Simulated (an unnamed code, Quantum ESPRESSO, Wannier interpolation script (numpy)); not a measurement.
# 1 ML V on Pt(001), 1 substrate layers: anomalous Hall and Nernst conductivities from Wannier functions, part 3 of 3

Wanted: a Wannier model of 1 ML V on Pt(001), 1 substrate layers with spin–orbit coupling, checked against the run, and its Hall response.

unnamed code; PBE, plane waves, spinors with spin–orbit coupling; Wannier interpolation.

So far. Step 4 (Interpolation on dense meshes): On the meshes from coarse to fine the spin Hall component z:xy at 100 K reads -0.676, -0.650 and -0.647 (hbar/e) e²/h. The last step changes it by under 1 %, so at the Fermi energy the sum has settled for this model. Step 5 (A second gauge): On the same mesh the Hall value goes from 0.879 to 0.703 e²/h, a change of 20 %, on a mesh that isn't converged, so noise and choice aren't told apart. The Nernst value goes from -3.1 to -3.1 nA/K.

## 6. A variant

Level of this step: Wannier interpolation of PBE plane-wave DFT on spinors with spin-orbit coupling, norm-conserving fully relativistic potentials; rigid bands, intrinsic parts; majority spin along the axis (Wannier interpolation script (numpy)).

The frozen window is ended under the Fermi energy on purpose, to show what it protects.

Contents of berry.in:

```
seed = w
model = projections
fermi_energy = 1.32817
temperature = 100
threads = 2
electrons = 15
moments = -0.000 -0.000 -0.019  0.000 -0.000 1.107
meshes = 60 60 1  125 125 1
reduce_mesh = true
outer_window = -6.08 39.29
subspace_iterations = 15
spread_steps = 150
start = atomic
broadening = 0.2
frozen_window = -6.08 0.83
bands_file = bands.tsv
path = 0 0 0  0 0.5 0  0.5 0.5 0  0 0 0
check_window = 1.5
```

Launch:

```bash
python berry.py berry.in
```

Log:

```text
Wannier interpolation of Berry-phase quantities

 bands 173, functions 36, k-points 25 (5 5 1), neighbours 6
 states in the outer window: 136 to 156; frozen: 11 to 15
 subspace: Omega_I = 29.1384 A^2 after 15 iterations; least singular value of the projections 8.08e-02; spread descent 56 steps; share on the trial orbitals 0.9547
 total spread 40.3760 A^2
   n      centre (A)                     spread (A^2)
   1    0.0000    0.0000    7.6245     1.2425
   2    0.0000    0.0000    7.6288     1.2445
   3    0.0000    0.0000    5.7759     1.1180
   4    0.0000    0.0000    5.7665     1.1248
   5    0.0000    0.0000    6.5701     1.5045
   6    0.0000    0.0000    6.5693     1.5038
[...]
sums are averaged over 8 operations of the point group (4 with time reversal)
 Fermi level of the model for 15 electrons at 100 K: 1.5613 eV (+233 meV from the typed one)

 bands on the path within 1.5 eV of the Fermi level: miss against the run's own, r.m.s. 98.3 meV, largest 415 meV (892 levels)
 model ready after 8 s

 anomalous Hall conductivity at the Fermi level (S/cm)
   mesh            T = 0: yz          zx          xy    |  T: yz          zx          xy       seconds   points summed
   60   60    1          0.0         0.0       -63.4  |         0.0         0.0       -64.5       5.2      3600
  125  125    1          0.0         0.0       -20.0  |         0.0         0.0       -79.3       3.3      2275
 mesh 60 60 1: spin Hall z:xy x:yz y:zx    -263.1      16.2      31.4; orbital     786.3    -214.3     269.6; Nernst   0.000   0.000   1.465
 mesh 125 125 1: spin Hall z:xy x:yz y:zx    -271.9      16.4      36.9; orbital     770.7    -213.9     368.1; Nernst   0.000   0.000   1.990
 largest part removed by the averaging on the shifted mesh 60 60 1 (noise of model and mesh): ahc 1, shc 68, ohc 584

 at the Fermi level, T = 100 K: states below 15.000, density of states 3.742 /eV a cell
 anomalous Nernst conductivity yz zx xy (A/(m K)):     0.000     0.000     1.990
 plasma energies xx yy zz (eV):    2.483    2.483    0.000
 spin moment of the model (muB):    0.000    0.000    1.685
 orbital moment about the atoms (muB):   0.0000   0.0000  -0.0628
 spin Hall conductivity ((hbar/e) S/cm); rows current, columns field
   x         0.0        0.0        0.0
             0.0        0.0       16.4
             0.0      -36.9        0.0
   y         0.0        0.0      -16.4
             0.0        0.0        0.0
            36.9        0.0        0.0
   z         0.0     -271.9        0.0
           271.9        0.0        0.0
             0.0        0.0        0.0
 orbital (atom-centred) Hall conductivity ((hbar/e) S/cm); rows current, columns field
   x         0.0        0.0        0.0
             0.0        0.0     -213.9
             0.0     -368.1        0.0
   y         0.0        0.0      213.9
             0.0        0.0        0.0
           368.1        0.0        0.0
   z         0.0      770.7        0.0
          -770.7        0.0        0.0
             0.0        0.0        0.0
 Berry curvature dipole D_ab:   0.0000  -0.0505   0.0000   0.0505   0.0000   0.0000   0.0000   0.0000   0.0000

[...]
done after 17 s
```

The job ended after 17 s (2 threads of Arm Neoverse V1, shared host; peak memory 0.38 GiB; 26 s of CPU time).

This step gave:

| Quantity | Value |
| --- | --- |
| gauge-invariant spread | 29.14 Å² |
| miss along the path near the Fermi energy, r.m.s. | 0.09833 eV |
| miss along the path near the Fermi energy, largest | 0.4152 eV |
| total spread | 40.38 Å² |

The miss along the path goes from 12 to 98 meV r.m.s. This model isn't held to the run's states at the Fermi energy, so its sums don't count.

## 7. A variant

One choice of the model is changed to see whether the results hang on it: a narrow outer window.

Changes to berry.in since step 6:

```diff
@@ -9,3 +9,3 @@
 reduce_mesh = true
-outer_window = -6.08 39.29
+frozen_window = -6.08 4.33
 subspace_iterations = 15
@@ -14,3 +14,3 @@
 broadening = 0.2
-frozen_window = -6.08 0.83
+outer_window = -6.08 12.58
 bands_file = bands.tsv
```

Launch:

```bash
python berry.py berry.in
```

Log:

```text
Wannier interpolation of Berry-phase quantities

 bands 173, functions 36, k-points 25 (5 5 1), neighbours 6
 states in the outer window: 36 to 40; frozen: 22 to 26
 subspace: Omega_I = 60.0105 A^2 after 15 iterations; least singular value of the projections 1.05e-12; spread descent 150 steps; share on the trial orbitals 0.9780
 total spread 135.2253 A^2
   n      centre (A)                     spread (A^2)
   1    0.0073   -0.0146    6.6188     3.5351
   2    0.0136    0.0001    6.3772     3.3881
   3    0.1015   -0.1579    5.0639     4.7394
   4    0.0424    0.0016    4.6180     4.9311
   5   -0.2805   -0.0909    7.4696     8.8042
   6   -0.3531   -0.1499    6.9688     9.6866
[...]
sums are averaged over 8 operations of the point group (4 with time reversal)
 Fermi level of the model for 15 electrons at 100 K: 1.3457 eV (+18 meV from the typed one)

 bands on the path within 1.5 eV of the Fermi level: miss against the run's own, r.m.s. 64.9 meV, largest 290 meV (926 levels)
 model ready after 9 s

 anomalous Hall conductivity at the Fermi level (S/cm)
   mesh            T = 0: yz          zx          xy    |  T: yz          zx          xy       seconds   points summed
   60   60    1          0.0         0.0        64.3  |         0.0         0.0       -19.2       5.2      3600
  125  125    1          0.0         0.0      -150.6  |         0.0         0.0      -216.0       3.4      2275
 mesh 60 60 1: spin Hall z:xy x:yz y:zx    -163.4      17.7      92.3; orbital     860.9    -152.2     274.9; Nernst   0.000   0.000  -2.165
 mesh 125 125 1: spin Hall z:xy x:yz y:zx    -212.8      23.0      86.1; orbital     789.5    -147.5     633.9; Nernst   0.000   0.000   1.672
 largest part removed by the averaging on the shifted mesh 60 60 1 (noise of model and mesh): ahc 11, shc 225, ohc 393

 at the Fermi level, T = 100 K: states below 15.001, density of states 5.141 /eV a cell
 anomalous Nernst conductivity yz zx xy (A/(m K)):     0.000     0.000     1.672
 plasma energies xx yy zz (eV):    2.411    2.411    0.000
 spin moment of the model (muB):    0.000    0.000    1.349
 orbital moment about the atoms (muB):   0.0000   0.0000  -0.0655
 spin Hall conductivity ((hbar/e) S/cm); rows current, columns field
   x         0.0        0.0        0.0
             0.0        0.0       23.0
             0.0      -86.1        0.0
   y         0.0        0.0      -23.0
             0.0        0.0        0.0
            86.1        0.0        0.0
   z         0.0     -212.8        0.0
           212.8        0.0        0.0
             0.0        0.0        0.0
 orbital (atom-centred) Hall conductivity ((hbar/e) S/cm); rows current, columns field
   x         0.0        0.0        0.0
             0.0        0.0     -147.5
             0.0     -633.9        0.0
   y         0.0        0.0      147.5
             0.0        0.0        0.0
           633.9        0.0        0.0
   z         0.0      789.5        0.0
          -789.5        0.0        0.0
             0.0        0.0        0.0
 Berry curvature dipole D_ab:   0.0000  -0.0326   0.0000   0.0326   0.0000   0.0000   0.0000   0.0000   0.0000

[...]
done after 17 s
```

Wall time 18 s (2 threads); peak memory 0.38 GiB.

Numbers from this step:

```yaml
gauge_invariant_spread: 60.01 Å²
miss_along_the_path_near_the_fermi_energy_r_m_s: 0.06492 eV
miss_along_the_path_near_the_fermi_energy_largest: 0.2904 eV
total_spread: 135.2 Å²
```

The miss along the path goes from 12 to 65 meV r.m.s. That is beyond the limits, so its sums don't count.

## 8. What came out

| Quantity | Value |
| --- | --- |
| state | ferromagnetic |
| anomalous Hall conductivity at 100 K, σ_xy | 0.785 e²/h |
| anomalous Nernst conductivity at 100 K | -3.5 nA/K, in doubt |
| spin Hall conductivity z:xy (spin:current,field) at 100 K | -0.647 (hbar/e) e²/h |
| Wannier functions | 36, miss along the path 12 meV r.m.s. near the Fermi energy |

In words: At 100 K the intrinsic Hall conductivity of the sheet is 0.785 e²/h (in doubt, see below). The spin Hall conductivity z:xy is -0.647 (hbar/e) e²/h. Within ±1.0 eV this spin Hall component is largest in size, about 1.8, with the Fermi energy shifted by 0.95 eV, and it changes sign in that range; away from zero shift the mesh wasn't checked. Two sets of Wannier functions give Hall values 20 % apart on the same mesh. In doubt: the Hall value (not converged in the mesh) and the Nernst value (not converged in the mesh). A shift of the Fermi energy by ±0.1 eV moves the largest component between -0.371 and 1.15 e²/h, so doping, disorder or another functional can change it much. The curvature is concentrated in small spots (up to 391 Å² on the map), which is why the sums need dense meshes. In the results only the spin Hall component with the spin along the moments is given; where spin–orbit splittings are small, it also hangs on the damping of close pairs (0.02 eV here). Only the intrinsic part is computed; wherever there are carriers, scattering adds side-jump and skew parts of either sign. The typed pattern was not held in full, so the values belong to the state that it reached, which need be neither the lowest nor the measured one. The atoms were not relaxed.

[Logs and program files are shortened in this print: banners, set-up blocks, solver, clock and traceback lines can be left out without a mark of their own.]

[Logs are printed without paths, hosts, clocks, repeated set-up lines and the standing remarks that a program may print on its own settings, such as how far it seeks lower states.]

[Hosts, paths, dates, database ids (printed as entryN), source tags and the programs' standing remarks are cut or masked in the printed files.]

[Where a cell is said to come from a database of computed structures, the database is the Materials Project.]

[Lattice constants of own cells that a recipe calls measured were typed without a cited source.]

[This study's Quantum ESPRESSO runs used version 7.5.]
